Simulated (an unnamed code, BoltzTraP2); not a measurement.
# Carriers in LiCuI2 (invented, started as alpha-NaFeO2), part 2 of 5

Wanted: the gap, valleys, effective masses and constant-relaxation-time transport of LiCuI2 (invented, started as alpha-NaFeO2).

unnamed code; DFT PBE, scalar-relativistic, plane waves, PAW.

So far, gap on the ground-state mesh (eV): step 2 (a first look on a coarse mesh) 1.34.

### Step 3. Relaxation

Band edges move by tens of meV for each per cent of volume, so cell and ions are relaxed before anything is read from the bands.

Contents of input.yaml:

```yaml
crystal:
  lattice:
    - [2.096572, 1.210456, 6.847374]
    - [-2.096572, 1.210456, 6.847374]
    - [0.0, -2.420912, 6.847374]
  atoms:
    - { symbol: Li, position: [1.0, 0.0, 0.0] }
    - { symbol: Cu, position: [0.5, 0.5, 0.5] }
    - { symbol: I, position: [0.25, 0.25, 0.25] }
    - { symbol: I, position: [0.75, 0.75, 0.75] }
kpoints:
  mp_grid: { grid: [9, 9, 9] }
hamiltonian:
  xc: pbe
scf:
  occupations: { method: gaussian, width: 0.02 }
output:
  forces: true
  stress: true
  eigenvalues: true
  write_density: true
  write_potential: true
  elf: true
  volumetric_format: npy
relax:
  adjacent_minimum: "off"
  f_tol: 0.005
  max_steps: 80
  cell: { stress_tol: 0.05 }
```

Started as:

```bash
dft run input.yaml --threads 2 --pin off --max-ram 5120MiB --backend cpu --events-out ev --progress --plain --runs-dir out
```

Numbers of over 12 decimals in the logs are rounded to 6 here.

Log:

```text
[...]
Crystal: 4 atoms, lattice volume = 104.264 Å³
Basis set: ecut = 420 eV, 1973 PW (Γ), FFT grids on a1−a2, a2, −a2+a3, exchange–correlation on 60×100×60 points (8 copies of the dense FFT grid, shifted against one another)
Bands: 34, of which v1, the nominal top of the filled ones, is band 28 counted from 1 (27 counted from 0)
Symmetry: 12 space group operations
[...]
k-points: 85 of 729
[...]
SCF iter   1: F=—  HF=-21857.749683 eV  |F-HF|=—  |Δ(HF+E_count)|=         —  Δρ=1.52e-3  dr2=4.70e-3  ethr=1.77e-3  ⟨swp⟩=7.9  Hψ=13405  notcnv=0  defer=9
[...]
SCF iter   8: F=-21857.748362 eV  HF=-21857.748362 eV  |F-HF|=7.28e-11  |Δ(HF+E_count)|=   2.28e-8  Δρ=1.40e-6  dr2=2.76e-9  ethr=1.79e-10  ⟨swp⟩=14.5  Hψ=21386  notcnv=0
SCF 1 converged in 8 iterations: F = -21857.748362 eV  dr2 = 2.76e-9
[...]
relax step   1: F+E_penalty+E_count = -21857.74836204 eV  Δ(F+E_penalty+E_count) = +0.000e0 eV  max|allowed force component| = 4.292e-1 eV/Å  Δτ_max = 0.0000 Å  P = -1.005 GPa  Ω = 104.264 Å³  (8 SCF iters, dr2 threshold 1.00e-7 eV, accepted)
Crystal: 4 atoms, lattice volume = 103.605 Å³
[...]
iter 1 solved again at ethr=1.40e-4 eV; its pass at ethr=3.10e-3 eV (dr2=7.82e-2 eV) is discarded
SCF iter   1: F=—  HF=-21857.764029 eV  |F-HF|=—  |Δ(HF+E_count)|=         —  Δρ=9.81e-3  dr2=9.06e-2  ethr=1.40e-4  ⟨swp⟩=2.3  Hψ=14691  notcnv=0
eigensolver tolerance schedule calibrated: the retry pair's looser diagonalisation under-reported the residual by θ = 0.14 (0.10/decade); ethr = c·dr2/N_el runs at the constant in force after the calibration composes with the one it found (an armed cap, an earlier calibration), c = 9.6e-2
[...]
SCF iter   2: F=—  HF=-21857.751981 eV  |F-HF|=—  |Δ(HF+E_count)|=   1.20e-2  Δρ=5.24e-3  dr2=2.00e-2  ethr=1.40e-4  ⟨swp⟩=3.1  Hψ=4390  notcnv=0
[...]
SCF iter   8: F=-21857.745671 eV  HF=-21857.745671 eV  |F-HF|=3.91e-8  |Δ(HF+E_count)|=   2.80e-8  Δρ=1.03e-5  dr2=7.67e-8  ethr=6.85e-10  ⟨swp⟩=14.6  Hψ=22995  notcnv=0
SCF 2 converged in 8 iterations: F = -21857.745671 eV  dr2 = 7.67e-8
  Residual-converged pass: ⟨swp⟩=1.0  Hψ=3231  notcnv=0  max |occ|·‖R‖ = 7.0e-9 eV (tolerance 1.0e-8 eV)  dr2=7.67e-8  dr2_onsite=5.23e-8  max |Δocc| = 0.0e0
relax step   2: F+E_penalty+E_count = -21857.74567085 eV  Δ(F+E_penalty+E_count) = +2.691e-3 eV  max|allowed force component| = 5.038e-1 eV/Å  Δτ_max = 0.1949 Å  P = +0.236 GPa  Ω = 103.605 Å³  energy of the carried Pulay correction = +1.278e-4 eV  (8 SCF iters, dr2 threshold 4.00e-7 eV, rejected (line search))
Crystal: 4 atoms, lattice volume = 102.946 Å³
[...]
SCF iter  11: F=-21857.795649 eV  HF=-21857.795649 eV  |F-HF|=3.64e-12  |Δ(HF+E_count)|=  1.49e-10  Δρ=1.10e-7  dr2=1.68e-11  ethr=1.00e-12  ⟨swp⟩=11.1  Hψ=16442  notcnv=0
SCF 3 converged in 11 iterations: F = -21857.795649 eV  dr2 = 1.68e-11
relax step   3: F+E_penalty+E_count = -21857.79564877 eV  Δ(F+E_penalty+E_count) = -4.729e-2 eV  max|allowed force component| = 3.394e-2 eV/Å  Δτ_max = 0.0865 Å  P = -0.365 GPa  Ω = 102.946 Å³  energy of the carried Pulay correction = +2.566e-4 eV  (11 SCF iters, accepted)
[...]
relax step   4: F+E_penalty+E_count = -21857.79717996 eV  Δ(F+E_penalty+E_count) = -1.531e-3 eV  max|allowed force component| = 1.318e-2 eV/Å  Δτ_max = 0.0065 Å  P = -0.072 GPa  Ω = 102.060 Å³  energy of the carried Pulay correction = +4.308e-4 eV  (5 SCF iters, dr2 threshold 3.75e-7 eV, accepted)
[...]
relax step   5: F+E_penalty+E_count = -21857.79736692 eV  Δ(F+E_penalty+E_count) = -1.870e-4 eV  max|allowed force component| = 1.605e-3 eV/Å  Δτ_max = 0.0037 Å  P = +0.010 GPa  Ω = 101.719 Å³  energy of the carried Pulay correction = +4.983e-4 eV  (7 SCF iters, dr2 threshold 1.38e-8 eV, accepted)
[...]
SCF iter   1: F=—  HF=-21857.796842 eV  |F-HF|=—  |Δ(HF+E_count)|=         —  Δρ=3.07e-5  dr2=1.43e-7  ethr=2.87e-7  ⟨swp⟩=3.1  Hψ=20511  notcnv=0
eigensolver tolerance schedule: the retry pair's looser diagonalisation over-reported the residual by 1127.25 of it (diagonalisation noise at 0.12 of the residual, at the tolerance the schedule requests for it); recorded, not acted on — ethr = c·dr2/N_el stays at c = 1.0e-1
[...]
SCF iter   2: F=—  HF=-21857.796845 eV  |F-HF|=—  |Δ(HF+E_count)|=   3.31e-6  Δρ=4.58e-5  dr2=1.35e-6  ethr=2.55e-10  ⟨swp⟩=3.0  Hψ=5946  notcnv=0
[...]
SCF iter   6: F=-21857.796845 eV  HF=-21857.796845 eV  |F-HF|=1.46e-11  |Δ(HF+E_count)|=  4.44e-10  Δρ=2.34e-7  dr2=2.78e-11  ethr=1.00e-12  ⟨swp⟩=7.9  Hψ=14539  notcnv=0
SCF 6 converged in 6 iterations: F = -21857.796845 eV  dr2 = 2.78e-11
relax step   6: F+E_penalty+E_count = -21857.79684485 eV  Δ(F+E_penalty+E_count) = +5.221e-4 eV  max|allowed force component| = 1.635e-3 eV/Å  Δτ_max = 0.0000 Å  P = +0.014 GPa  Ω = 101.719 Å³  stress off target by 1.49e-2 GPa  SCF on the basis re-selected at this cell (its energy is not comparable with the rows above)  (6 SCF iters)
basis re-selected at this cell: Δ(F+E_penalty+E_count) = +5.221e-4 eV, ΔP = +0.004 GPa vs the last step (what re-selecting the basis moved, of the pressure what is left beyond the Pulay correction that the steps carried, after the strain that the cell walked since its last selection, with what the two solves' SCF thresholds leave and, on support functions, any second-order correction that the steps lacked; it is no m [...]
SCF converged after 6 iterations
Free energy (F): -21857.796845 eV
[...]
Internal energy: -21857.796845 eV  (E = F + TS)
E sigma→0 (E₀):  -21857.796845 eV
Fermi energy:    8.244001 eV
[...]
--- Forces (eV/Å), atoms counted from 1 ---
  atom   1  Li    -0.00000000     0.00000000    -0.00000000
  atom   2  Cu     0.00000000     0.00000000    -0.00000000
  atom   3  I      0.00000000     0.00000000     0.00163503
  atom   4  I      0.00000000    -0.00000000    -0.00163503
  max |Σ_I F_I| component: 2.10e-30 eV/Å
--- Stress (GPa, compression-positive) ---
        0.012979       0.000000       0.000000
        0.000000       0.012979       0.000000
        0.000000       0.000000       0.014856
  P = ⅓ Tr σ = 0.0136 GPa (0.136 kbar)
--- Band table (eV; the first three rows and the last of 85) ---
  k-point 0: bands = [... 24 lower, 6.3729, 6.4680, 7.4448, 7.4448, 9.5186, 10.7837, 12.4147, 12.4147, ... 2 higher]
  k-point 1: bands = [... 24 lower, 6.5230, 6.5534, 7.2189, 7.3693, 10.0333, 11.2748, 12.2293, 12.7192, ... 2 higher]
  k-point 2: bands = [... 24 lower, 6.5906, 6.5977, 7.1160, 7.2464, 10.4394, 11.6475, 12.9244, 13.3636, ... 2 higher]
  k-point 84: bands = [... 24 lower, 6.4878, 6.6354, 7.2448, 7.4806, 10.9495, 11.7651, 12.5375, 13.1658, ... 2 higher]
--- Relaxed structure (5 steps of the walk, 4 accepted, 1 SCFs on fresh bases) ---
  F+E_penalty+E_count = -21857.79684485 eV   max|allowed force component| = 1.635e-3 eV/Å   (the final SCF, on the basis selected at the relaxed cell)
  cell:  # Å, volume = 101.7190 Å³
    - [2.081350, 1.201668, 6.778302]
    - [-2.081350, 1.201668, 6.778302]
    - [-8.791817479350555e-18, -2.403336, 6.778302]
  atoms:
    - { symbol: Li, position: [1.000000, -1.1102230246251565e-16, 0.0] }
    - { symbol: Cu, position: [0.500000, 0.500000, 0.500000] }
    - { symbol: I, position: [0.245649, 0.245649, 0.245649] }
    - { symbol: I, position: [0.754351, 0.754351, 0.754351] }
```

It took 37 s on 2 threads of Intel Xeon Platinum 8488C (Sapphire Rapids), shared host; peak memory 0.64 GiB.

The steps of the relaxation:

| step | energy less that of the first step (eV) | largest force component (eV/Å) | pressure (GPa) | volume (Å³) |
| --- | --- | --- | --- | --- |
| 1 | 0.0000 | 0.4292 | -1.01 | 104.26 |
| 2 | 0.0027 | 0.5038 | 0.24 | 103.61 |
| 3 | -0.0473 | 0.0339 | -0.37 | 102.95 |
| 4 | -0.0488 | 0.0132 | -0.07 | 102.06 |
| 5 | -0.0490 | 0.0016 | 0.01 | 101.72 |
| 6* | -0.0485 | 0.0016 | 0.01 | 101.72 |

Relaxation steps marked * repeat the geometry before them on a plane-wave basis chosen anew for their cell, so energy and pressure can jump there. Relaxation step 2 was tried and not accepted.

Forces are held to the 12 operations that the run works with; a distortion that breaks them can't arise in this run.

| conventional cell, symmetrised | before | after | change |
| --- | --- | --- | --- |
| a (Å) | 4.193 | 4.163 | -0.7 % |
| b (Å) | 4.193 | 4.163 | -0.7 % |
| c (Å) | 20.542 | 20.335 | -1.0 % |
| volume (Å³/atom) | 26.07 | 25.43 | -2.4 % |

The atoms that moved most (Å, as changes of fractional coordinates times the final cell):

| atom | dx | dy | dz | length |
| --- | --- | --- | --- | --- |
| I3 | 0.000 | 0.000 | -0.088 | 0.088 |
| I4 | 0.000 | 0.000 | 0.088 | 0.088 |

Final coordinates:

```xyz
4
Lattice="2.0814 1.2017 6.7783 -2.0814 1.2017 6.7783 0.0000 -2.4033 6.7783" Properties=species:S:1:pos:R:3 pbc="T T T"
Li    2.0814    1.2017    6.7783
Cu    0.0000    0.0000   10.1675
I     0.0000    0.0000    4.9953
I     0.0000    0.0000   15.3397
```

This step gave:

* free energy: -21857.7968 eV
* pressure: 0.01360 GPa
* energy per atom: -5464.4492 eV
* volume per atom: 25.43 Å³
* VBM k: 0.4444, 0.4444, 0.4444
* CBM k: 0.1111, -0.4444, -0.4444
* gap on the ground-state mesh: 1.500 eV
* direct gap on the ground-state mesh: 1.529 eV

Valence density in the ac plane of the conventional cell at fractional y = 0.333, with atoms of Li and Cu and I within 0.2 Å of it. It is the smooth field of the valence electrons, not physical close to the nuclei.

Ten steps, logarithmic in the rise over the least value, from '_' (0 e/Å³) to '@' (27 e/Å³), each cell a mean:
```
____________________________
..........__________________
..........______......______
____________..==%%@@%%++::__
____________..==##%%##==..__
..........__________________
__........__________________
____________________________
______________..........____
__________..::==**####++::..
__________..::==**####++::..
______________............__
__......____________________
..........__________________
__........__________________
______________..==++==..____
________________--==--..____
..........__________________
..........__________________
____..______________________
____________....::::::....__
__________..::++##%%##++--..
__________..::--++****==::..
________________......______
```
Columns run along a (4.2 Å), rows up along c (20.3 Å), edges of the conventional cell, whose origin can differ from the input's. Atoms in or near the plane, at fractional coordinates: Li at (0.67, 0.33), Cu at (0.67, 0.83), I at (0.67, 0.58), I at (0.67, 0.09).

ELF in the ac plane of the conventional cell at fractional y = 0.333, with atoms of Li and Cu and I within 0.2 Å of it. It is the smooth field of the valence electrons, not physical close to the nuclei.

Ten even steps from '0' (0.02) to '9' (0.75), each cell a mean:
```
45654210000002
89998741000136
78887531111124
22222112575211
33443212354211
78998631111135
89998631000125
23443111111111
31002578888875
72026997545789
52115887545688
11111246777653
23332210000011
88888641000136
88988741000136
22332101797201
34444211465112
89998741000147
77877531000125
22222111111111
21112467888764
62125886444688
72026998656799
20001357777764
```
Columns run along a (4.2 Å), rows up along c (20.3 Å), edges of the conventional cell, whose origin can differ from the input's. Atoms in or near the plane, at fractional coordinates: Li at (0.67, 0.33), Cu at (0.67, 0.83), I at (0.67, 0.58), I at (0.67, 0.09).

Electrostatic potential energy in the ac plane of the conventional cell at fractional y = 0.333, with atoms of Li and Cu and I within 0.2 Å of it. With pseudopotentials it is smooth inside the atoms' cores, unlike the true potential.

Values in eV, 24 rows by 14 columns, each cell a mean:
```
 10   9   9   9   9  10  11  11  12  12  12  11  11  10
  8   6   5   6   8   9  11  11  12  12  12  11  11  10
  8   7   6   6   8   9  10   9   7   6   6   8   9   9
 10  11  11  11  10   9   3 -10 -14 -14 -14 -11  -1   8
 10  10  10  10  10   9   4  -7 -11 -12 -12  -8   2   8
  8   6   5   5   7   9  10  10   9   9   9  10  10   9
  9   7   6   7   8  10  11  11  12  12  12  12  11  10
 10   9   9   9   9  10  11  11  11  12  11  11  11  10
 10  10   9   9  10  10   9   7   4   3   4   6   9  10
  9  11  11  11  10   6  -5  -9  -1   3   0  -8  -7   4
  9  11  11  11  10   6  -5  -9  -1   3   0  -8  -7   4
 10   9   9   9  10  10   9   7   4   3   4   6   9  10
  9   8   8   8   9  10  11  12  12  12  12  12  11  11
  8   6   4   5   7   9  11  11  11  12  11  11  11  10
  9   8   7   7   8   9  10   9   8   8   8   9   9  10
 10  11  11  11  10   9   7  -1  -9 -11 -10  -3   5   8
 10  10  11  10  10   9   7   2  -6  -8  -6   0   6   9
  8   6   6   6   8   9  10  10   9   9   9  10  10   9
  8   6   5   6   8  10  11  11  12  12  12  11  11  10
 10   9   8   8   9  10  11  11  11  11  11  11  11  11
 10  10   9   9  10   9   7   3  -1  -2  -1   2   7   9
  9  11  11  11   9   5  -7  -9   4   8   5  -6  -9   3
  9  11  11  11  10   7  -1  -8  -4  -2  -4  -8  -4   5
 10   9   9   9  10  10  10   9   8   7   8   9  10  10
```
Columns run along a (4.2 Å; values clipped at the 3rd and 97th percentile), rows up along c (20.3 Å), edges of the conventional cell, whose origin can differ from the input's. Atoms in or near the plane, at fractional coordinates: Li at (0.67, 0.33), Cu at (0.67, 0.83), I at (0.67, 0.58), I at (0.67, 0.09).

(Part 2 of 5 ends here.)

[Launcher and loader lines and one remark on files are left out of these logs.]

[Logs are printed without paths, hosts, clocks, repeated set-up lines and the standing remarks that a program may print on its own settings, such as how far it seeks lower states.]

[Hosts, paths, dates, database ids (printed as entryN), source tags and the programs' standing remarks are cut or masked in the printed files.]
